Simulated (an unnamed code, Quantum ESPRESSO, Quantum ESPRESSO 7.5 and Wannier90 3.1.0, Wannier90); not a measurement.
# zigzag Pd chain, bond 2.50 Å, width 1.6 Å: Wannier functions and conductance

Wanted: localised orbitals and the quantum conductance of this wire: zigzag Pd chain, bond 2.50 Å, width 1.6 Å.

Main program and level: Quantum ESPRESSO 7.5 and Wannier90 3.1.0; plane-wave DFT, PBEsol, GBRV ultrasoft pseudopotentials (cross-check by the unnamed code with PAW datasets).

**1. The structure**

The cell holds 2 atoms: 2 Pd. Cell: a = 9.000 Å, b = 8.000 Å, c = 3.842 Å, α = 90.0°, β = 90.0°, γ = 90.0°. Vacuum lies along a and b. The structure's axis is c.

**2. Self-consistent run**

scf.in reads:

```
&control
  prefix = 'scf'
  outdir = './out'
  pseudo_dir = './pseudo'
  calculation = 'scf'
  tprnfor = .true.
/
&system
  ibrav = 0
  nat = 2
  ntyp = 1
  ecutwfc = 34
  ecutrho = 170
  occupations = 'smearing'
  smearing = 'mv'
  degauss = 0.005
/
&electrons
  conv_thr = 1e-07
  mixing_beta = 0.4
  electron_maxstep = 120
  mixing_mode = 'local-TF'
/
ATOMIC_SPECIES
  Pd  106.4200  pd_pbesol_v1.4.uspp.F.UPF
CELL_PARAMETERS angstrom
  9.00000000000000 0.00000000000000 0.00000000000000
  0.00000000000000 8.00000000000000 0.00000000000000
  0.00000000000000 0.00000000000000 3.84187454245971
ATOMIC_POSITIONS crystal
  Pd  -0.088888888900 0.000000000000 0.000000000000
  Pd  0.088888888900 0.000000000000 0.500000000000
K_POINTS automatic
  1 1 20 0 0 0
```

Launch:

```
$ OMP_NUM_THREADS=1 mpirun -n 2 pw.x -nk 1 -in scf.in > scf.out
```

Log:

```text
Program PWSCF v.7.5 starts
[citation notice left out]

     Parallel version (MPI & OpenMP), running on       2 processor cores
     Number of MPI processes:                 2
     Threads/MPI process:                     1

     MPI processes distributed on     1 nodes
[...]
Current dimensions of program PWSCF are:
     Max number of different atomic species (ntypx) = 10
     Max number of k-points (npk) =  40000
     Max angular momentum in pseudopotentials (lmaxx) =  4
     Message from routine setup:
     using ibrav=0 with symmetry is DISCOURAGED, use correct ibrav instead

     R & G space division:  proc/nbgrp/npool/nimage =       2
     Subspace diagonalization in iterative solution of the eigenvalue problem:
     a serial algorithm will be used

     Parallelization info
     --------------------
     sticks:   dense  smooth     PW     G-vecs:    dense   smooth      PW
     Min        1744    1393    399                34925    25010    3862
     Max        1745    1394    400                34926    25011    3863
     Sum        3489    2787    799                69851    50021    7725

     Using Slab Decomposition

     bravais-lattice index     =            0
     lattice parameter (alat)  =      17.0075  a.u.
     unit-cell volume          =    1866.6903 (a.u.)^3
     number of atoms/cell      =            2
     number of atomic types    =            1
     number of electrons       =        32.00
     number of Kohn-Sham states=           20
     kinetic-energy cutoff     =      34.0000  Ry
     charge density cutoff     =     170.0000  Ry
     scf convergence threshold =      1.0E-07
     mixing beta               =       0.4000
     number of iterations used =            8  local-TF  mixing
     Exchange-correlation= SLA  PW   PSX  PSC
                           (   1   4  10   8   0   0   0)

     celldm(1)=  17.007535  celldm(2)=   0.000000  celldm(3)=   0.000000
     celldm(4)=   0.000000  celldm(5)=   0.000000  celldm(6)=   0.000000

     crystal axes: (cart. coord. in units of alat)
               a(1) = (   1.000000   0.000000   0.000000 )
               a(2) = (   0.000000   0.888889   0.000000 )
               a(3) = (   0.000000   0.000000   0.426875 )

     reciprocal axes: (cart. coord. in units 2 pi/alat)
               b(1) = (  1.000000  0.000000  0.000000 )
               b(2) = (  0.000000  1.125000  0.000000 )
               b(3) = (  0.000000  0.000000  2.342606 )

     PseudoPot. # 1 for Pd read from file:
     ./pseudo/pd_pbesol_v1.4.uspp.F.UPF
     Pseudo is Ultrasoft + core correction, Zval = 16.0
     Generated by new atomic code, or converted to UPF format
     Using radial grid of  887 points,  6 beta functions with:
                l(1) =   0
                l(2) =   0
                l(3) =   1
                l(4) =   1
                l(5) =   2
                l(6) =   2
     Q(r) pseudized with  8 coefficients,  rinner =    1.130   1.130   1.130
                                                       1.130   1.130

     atomic species   valence    mass     pseudopotential
     Pd               16.00   106.42000     Pd( 1.00)

      8 Sym. Ops., with inversion, found ( 4 have fractional translation)

   Cartesian axes

     site n.     atom                  positions (alat units)
         1        Pd     tau(   1) = (  -0.0888889   0.0000000   0.0000000  )
         2        Pd     tau(   2) = (   0.0888889   0.0000000   0.2134375  )

     number of k points=    11  Marzari-Vanderbilt smearing, width (Ry)=  0.0050
                       cart. coord. in units 2pi/alat
        k(    1) = (   0.0000000   0.0000000   0.0000000), wk =   0.1000000
        k(    2) = (   0.0000000   0.0000000   0.1171303), wk =   0.2000000
        k(    3) = (   0.0000000   0.0000000   0.2342606), wk =   0.2000000
        k(    4) = (   0.0000000   0.0000000   0.3513910), wk =   0.2000000
        k(    5) = (   0.0000000   0.0000000   0.4685213), wk =   0.2000000
        k(    6) = (   0.0000000   0.0000000   0.5856516), wk =   0.2000000
        k(    7) = (   0.0000000   0.0000000   0.7027819), wk =   0.2000000
        k(    8) = (   0.0000000   0.0000000   0.8199122), wk =   0.2000000
        k(    9) = (   0.0000000   0.0000000   0.9370426), wk =   0.2000000
        k(   10) = (   0.0000000   0.0000000   1.0541729), wk =   0.2000000
        k(   11) = (   0.0000000   0.0000000  -1.1713032), wk =   0.1000000

     Dense  grid:    69851 G-vectors     FFT dimensions: (  72,  64,  32)

     Smooth grid:    50021 G-vectors     FFT dimensions: (  64,  60,  30)

     Estimated max dynamical RAM per process >     135.24 MB

     Estimated total dynamical RAM >     270.49 MB

     Initial potential from superposition of free atoms

     starting charge      31.0000, renormalised to      32.0000

     negative rho (up, down):  1.542E-01 0.000E+00
     Starting wfcs are   24 randomized atomic wfcs

     total cpu time spent up to now is        0.7 secs

     per-process dynamical memory:    35.0 Mb

     Self-consistent Calculation

     iteration #  1     ecut=    34.00 Ry     beta= 0.40
     Davidson diagonalization with overlap
     ethr =  1.00E-02,  avg # of iterations =  3.1

     negative rho (up, down):  2.028E-01 0.000E+00

     total cpu time spent up to now is        2.2 secs

     total energy              =    -396.27624949 Ry
     estimated scf accuracy    <       8.56354133 Ry

     iteration #  2     ecut=    34.00 Ry     beta= 0.40
[...]
Minimization algorithm failed to find Fermi energy: reverting to bisection
     Possible cause: smearing is larger than the electronic band-gap.

     negative rho (up, down):  2.012E-01 0.000E+00

[...]
total energy              =    -396.82977768 Ry
     estimated scf accuracy    <       0.42135950 Ry

     iteration #  3     ecut=    34.00 Ry     beta= 0.40
[...]
Minimization algorithm failed to find Fermi energy: reverting to bisection
     Possible cause: smearing is larger than the electronic band-gap.

     negative rho (up, down):  1.906E-01 0.000E+00

[...]
total energy              =    -396.86111334 Ry
     estimated scf accuracy    <       0.04034646 Ry

     iteration #  4     ecut=    34.00 Ry     beta= 0.40
[...]
negative rho (up, down):  1.814E-01 0.000E+00

[...]
total energy              =    -396.86792518 Ry
     estimated scf accuracy    <       0.00532860 Ry

     iteration #  5     ecut=    34.00 Ry     beta= 0.40
[...]
negative rho (up, down):  1.638E-01 0.000E+00

[...]
total energy              =    -396.86687647 Ry
     estimated scf accuracy    <       0.00237857 Ry

     iteration #  6     ecut=    34.00 Ry     beta= 0.40
[...]
negative rho (up, down):  1.619E-01 0.000E+00

[...]
total energy              =    -396.86715659 Ry
     estimated scf accuracy    <       0.00094208 Ry

     iteration #  7     ecut=    34.00 Ry     beta= 0.40
[...]
negative rho (up, down):  1.523E-01 0.000E+00

[...]
total energy              =    -396.86678797 Ry
     estimated scf accuracy    <       0.00049069 Ry

     iteration #  8     ecut=    34.00 Ry     beta= 0.40
[...]
negative rho (up, down):  1.512E-01 0.000E+00

[...]
total energy              =    -396.86687165 Ry
     estimated scf accuracy    <       0.00007844 Ry

     iteration #  9     ecut=    34.00 Ry     beta= 0.40
[...]
negative rho (up, down):  1.511E-01 0.000E+00

[...]
total energy              =    -396.86687186 Ry
     estimated scf accuracy    <       0.00002315 Ry

     iteration # 10     ecut=    34.00 Ry     beta= 0.40
[...]
negative rho (up, down):  1.511E-01 0.000E+00

[...]
total energy              =    -396.86687758 Ry
     estimated scf accuracy    <       0.00000362 Ry

     iteration # 11     ecut=    34.00 Ry     beta= 0.40
[...]
negative rho (up, down):  1.511E-01 0.000E+00

[...]
total energy              =    -396.86687836 Ry
     estimated scf accuracy    <       0.00000041 Ry

     iteration # 12     ecut=    34.00 Ry     beta= 0.40
[...]
negative rho (up, down):  1.511E-01 0.000E+00

[...]
End of self-consistent calculation

          k = 0.0000 0.0000 0.0000 (  6239 PWs)   bands (ev):

   -51.7722 -51.6177 -51.4564 -51.4148 -50.8151 -50.7544  -5.5529  -5.4736
    -5.1810  -4.1423  -3.9319  -3.2982  -3.1555  -2.7515  -2.7173  -2.7052
    -2.5760  -0.4785   0.8808   1.5685

          k = 0.0000 0.0000 0.1171 (  6241 PWs)   bands (ev):

   -51.7720 -51.6202 -51.4547 -51.4144 -50.8146 -50.7548  -5.5823  -5.4193
    -5.1615  -4.1553  -3.9417  -3.2870  -3.1409  -2.7777  -2.7188  -2.7073
    -2.5775  -0.4509   0.9193   1.5935

          k = 0.0000 0.0000 0.2343 (  6229 PWs)   bands (ev):

   -51.7714 -51.6272 -51.4499 -51.4131 -50.8134 -50.7559  -5.6104  -5.3168
    -5.1056  -4.1900  -3.9703  -3.2542  -3.1007  -2.8448  -2.7238  -2.7128
    -2.5880  -0.3680   1.0328   1.6680

          k = 0.0000 0.0000 0.3514 (  6239 PWs)   bands (ev):

   -51.7702 -51.6376 -51.4432 -51.4111 -50.8117 -50.7578  -5.6163  -5.1885
    -5.0222  -4.2384  -4.0151  -3.2088  -3.0438  -2.9275  -2.7334  -2.7196
    -2.6113  -0.2299   1.2161   1.7901

          k = 0.0000 0.0000 0.4685 (  6239 PWs)   bands (ev):

   -51.7683 -51.6504 -51.4354 -51.4086 -50.8091 -50.7602  -5.5976  -5.0388
    -4.9267  -4.2911  -4.0728  -3.1987  -2.9790  -2.9630  -2.7480  -2.7241
    -2.6401  -0.0369   1.4622   1.9571

          k = 0.0000 0.0000 0.5857 (  6231 PWs)   bands (ev):

   -51.7654 -51.6644 -51.4274 -51.4061 -50.8060 -50.7633  -5.5550  -4.8711
    -4.8414  -4.3410  -4.1380  -3.2744  -2.9148  -2.9121  -2.7690  -2.7252
    -2.6321   0.2097   1.7639   2.1639

[...]
the Fermi energy is    -2.6667 ev

!    total energy              =    -396.86687839 Ry
     estimated scf accuracy    <       0.00000010 Ry
     smearing contrib. (-TS)   =       0.00120628 Ry
     internal energy E=F+TS    =    -396.86808467 Ry

     The total energy is F=E-TS. E is the sum of the following terms:
     one-electron contribution =    -586.40217047 Ry
     hartree contribution      =     296.95148749 Ry
     xc contribution           =     -61.97016525 Ry
     ewald contribution        =     -45.44723644 Ry

     convergence has been achieved in  12 iterations

     negative rho (up, down):  1.511E-01 0.000E+00

     Forces acting on atoms (cartesian axes, Ry/au):

     atom    1 type  1   force =     0.02358083    0.00000000    0.00000000
     atom    2 type  1   force =    -0.02358083    0.00000000    0.00000000

     Total force =     0.033348     Total SCF correction =     0.000242

[...]
=------------------------------------------------------------------------------=
   JOB DONE.
=------------------------------------------------------------------------------=
```

Wall time 17 s (2 MPI ranks of Arm Neoverse V1, shared host); peak memory 0.3 GiB.

This step gave:

```
free energy  : -5399.6490 eV
Fermi energy : -2.667 eV
```

The program's own clock; routines nest. Time by routine:

```
  routine  wall time (s)  calls
    PWSCF          16.24      1
electrons          15.25      1
  c_bands            8.8     12
  cegterg           8.46    132
    h_psi           6.98    474
     fftw           6.95  15224
 vloc_psi           6.32    474
 sum_band           3.09     12
  mix_rho           1.64     12
     newd           1.54     13
     ffts           0.91   1378
 init_run           0.66      1
   calbec           0.49    650
  wfcinit           0.38      1
```

The run needed 12 iterations to bring the estimated error under 1e-07 Ry; the largest force on any atom, held or free, is 0.61 eV/Å.

**3. Full uniform mesh without symmetry**

Wannier90 needs the states on a whole uniform mesh, listed point by point, without symmetry.

nscf.in reads:

```
&control
  prefix = 'nscf'
  outdir = './out'
  pseudo_dir = './pseudo'
  calculation = 'nscf'
/
&system
  ibrav = 0
  nat = 2
  ntyp = 1
  ecutwfc = 34
  ecutrho = 170
  occupations = 'smearing'
  smearing = 'mv'
  degauss = 0.005
  nosym = .true.
  noinv = .true.
  nbnd = 40
/
&electrons
  conv_thr = 1e-09
  mixing_beta = 0.4
  electron_maxstep = 120
  mixing_mode = 'local-TF'
  diago_full_acc = .true.
/
ATOMIC_SPECIES
  Pd  106.4200  pd_pbesol_v1.4.uspp.F.UPF
CELL_PARAMETERS angstrom
  9.00000000000000 0.00000000000000 0.00000000000000
  0.00000000000000 8.00000000000000 0.00000000000000
  0.00000000000000 0.00000000000000 3.84187454245971
ATOMIC_POSITIONS crystal
  Pd  -0.088888888900 0.000000000000 0.000000000000
  Pd  0.088888888900 0.000000000000 0.500000000000
K_POINTS crystal
10
  0.0000000000 0.0000000000 0.0000000000 0.1
  0.0000000000 0.0000000000 0.1000000000 0.1
  0.0000000000 0.0000000000 0.2000000000 0.1
  0.0000000000 0.0000000000 0.3000000000 0.1
  0.0000000000 0.0000000000 0.4000000000 0.1
  0.0000000000 0.0000000000 0.5000000000 0.1
  0.0000000000 0.0000000000 0.6000000000 0.1
  0.0000000000 0.0000000000 0.7000000000 0.1
  0.0000000000 0.0000000000 0.8000000000 0.1
  0.0000000000 0.0000000000 0.9000000000 0.1
```

Launch:

```
$ cp -r out/scf.save out/nscf.save
$ cp out/scf.xml out/nscf.xml
$ OMP_NUM_THREADS=1 mpirun -n 2 pw.x -nk 1 -in nscf.in > nscf.out
```

Log:

```text
[banner, memory and clock lines left out]
Program PWSCF v.7.5 starts
[citation notice left out]

[...]
bravais-lattice index     =            0
     lattice parameter (alat)  =      17.0075  a.u.
     unit-cell volume          =    1866.6903 (a.u.)^3
     number of atoms/cell      =            2
     number of atomic types    =            1
     number of electrons       =        32.00
     number of Kohn-Sham states=           40
     kinetic-energy cutoff     =      34.0000  Ry
     charge density cutoff     =     170.0000  Ry
     Exchange-correlation= SLA  PW   PSX  PSC
                           (   1   4  10   8   0   0   0)

[...]
PseudoPot. # 1 for Pd read from file:
     ./pseudo/pd_pbesol_v1.4.uspp.F.UPF
     Pseudo is Ultrasoft + core correction, Zval = 16.0
     Generated by new atomic code, or converted to UPF format
     Using radial grid of  887 points,  6 beta functions with:
                l(1) =   0
                l(2) =   0
                l(3) =   1
                l(4) =   1
                l(5) =   2
                l(6) =   2
     Q(r) pseudized with  8 coefficients,  rinner =    1.130   1.130   1.130
                                                       1.130   1.130

     atomic species   valence    mass     pseudopotential
     Pd               16.00   106.42000     Pd( 1.00)

     No symmetry found

[...]
number of k points=    10  Marzari-Vanderbilt smearing, width (Ry)=  0.0050
[...]
Dense  grid:    69851 G-vectors     FFT dimensions: (  72,  64,  32)

     Smooth grid:    50021 G-vectors     FFT dimensions: (  64,  60,  27)

     The potential is recalculated from file :
     ./out/nscf.save/charge-density

     negative rho (up, down):  1.511E-01 0.000E+00
     Starting wfcs are   24 randomized atomic wfcs +   16 random wfcs

     Band Structure Calculation
     Davidson diagonalization with overlap
     c_bands:  1 eigenvalues not converged
     c_bands:  1 eigenvalues not converged

     ethr =  3.13E-12,  avg # of iterations = 64.8

     End of band structure calculation

          k = 0.0000 0.0000 0.0000 (  6239 PWs)   bands (ev):

   -51.7750 -51.6207 -51.4593 -51.4178 -50.8190 -50.7583  -5.5550  -5.4757
    -5.1830  -4.1450  -3.9347  -3.3006  -3.1583  -2.7537  -2.7204  -2.7081
    -2.5782  -0.4795   0.8797   1.5656   2.9537   4.0401   4.4487   4.5663
     4.6761   6.1345   6.4244   7.2279   8.5317   9.2610   9.7336   9.9432
    10.0424  10.0471  10.3534  10.8552  10.9695  10.9775  11.2838  11.4346

          k = 0.0000 0.0000 0.2343 (  6229 PWs)   bands (ev):

   -51.7742 -51.6302 -51.4527 -51.4161 -50.8173 -50.7598  -5.6125  -5.3189
    -5.1076  -4.1927  -3.9731  -3.2566  -3.1036  -2.8469  -2.7269  -2.7156
    -2.5903  -0.3690   1.0317   1.6650   3.0520   4.1195   4.5458   4.6676
     4.7703   5.4573   6.2133   7.3267   8.6455   9.0373   9.2314   9.8233
     9.8980  10.0654  10.1365  10.1894  10.4456  10.8914  11.3737  11.3957

[...]
the Fermi energy is    -2.6694 ev
     (compare with:    -2.6667 eV, computed in scf)

[...]
```

Run time: 19 s. Hardware: 2 MPI ranks; peak memory 0.14 GiB.

This step gave:

| Property | Result |
| --- | --- |
| Fermi energy | -2.669 eV |

The program's own clock; routines nest. Time by routine:

```
     routine  wall time (s)  calls
       PWSCF          18.07      1
   electrons          17.68      1
     c_bands          17.68      1
     cegterg          17.12     38
       h_psi          10.53    696
    vloc_psi            9.5    696
        fftw            8.7  19794
     cdiaghg           1.06    658
h_psi:calbec            0.5    696
      calbec            0.5    696
  add_vuspsi           0.49    696
       s_psi           0.47    696
    init_run           0.27      1
        newd           0.13      1
```

(Continued in part 2 of 4.)

[Logs are printed without paths, hosts, clocks, repeated set-up lines and the standing remarks that a program may print on its own settings, such as how far it seeks lower states.]

[Hosts, paths, dates, database ids (printed as entryN), source tags and the programs' standing remarks are cut or masked in the printed files.]

[Maps of the electrostatic potential energy from the unnamed code leave out the sawtooth potential of an applied field or a dipole correction, so their vacuum need not be flat; planar profiles and work functions include it.]
